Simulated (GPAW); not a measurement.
# Calculated records

```
honeycomb PAs monolayer: simulated STM images
1.0
     3.45810    0.00000    0.00000
    -1.72905    2.99480    0.00000
     0.00000    0.00000   17.32320
As P
1 1
Direct
  0.66667 0.33333 0.46181
  0.33333 0.66666 0.53819
# method: GPAW, PAW setups; slab in vacuum (and 1 further level or step)
# program: GPAW 26.7.0
# settings of one run: mode pw, cutoff 400 eV, PBE, k mesh (9, 9), fermi-dirac smearing, smearing width 0.05 eV, nbands 160, dipole on, probe 5.8 Å, height 3.5 Å, vac 8 Å, STM (-2, -1, 1.5) V
# cost: 3 runs, 47 s in all on 1 thread of Arm Neoverse V2, shared host (the runs of this entry)
# notes: The levels nearest the Fermi level on the mesh lie 1.84 eV apart, so the slab is gapped there: the smearing puts the Fermi level inside the gap, and from either face the ionisation energy is the work function plus 0.90 eV. Both are Kohn-Sham levels on the mesh, and semilocal gaps are too small, so the affinity tends to come out too large and the ionisation energy too small. The images are of Tersoff-Hamann type: an s-wave tip, no tip-sample forces, heights closer than in a microscope. The relaxation of atoms and cell ran in a fully periodic cell without the dipole layer, so the atoms of this polar layer felt a small spurious field. The layer’s cell and atoms come from the relaxation; spin-orbit coupling and temperature are left out.
# work function, upper and lower face (Fermi level placed in the gap by the smearing): 5.147 and 4.652 eV
# ionisation energy from the upper face (highest filled level on the mesh): 6.05 eV
# electron affinity from the upper face (lowest empty Kohn-Sham level on the mesh): 4.21 eV
# dipole along the normal: -0.0283 e Å
# corrugation at -2 V: 0.236 Å
# corrugation at 1.5 V: 0.144 Å
```

[Logs are printed without paths, hosts, clocks, repeated set-up lines and the standing remarks that a program may print on its own settings, such as how far it seeks lower states.]

[Hosts, paths, dates, database ids (printed as entryN), source tags and the programs' standing remarks are cut or masked in the printed files.]
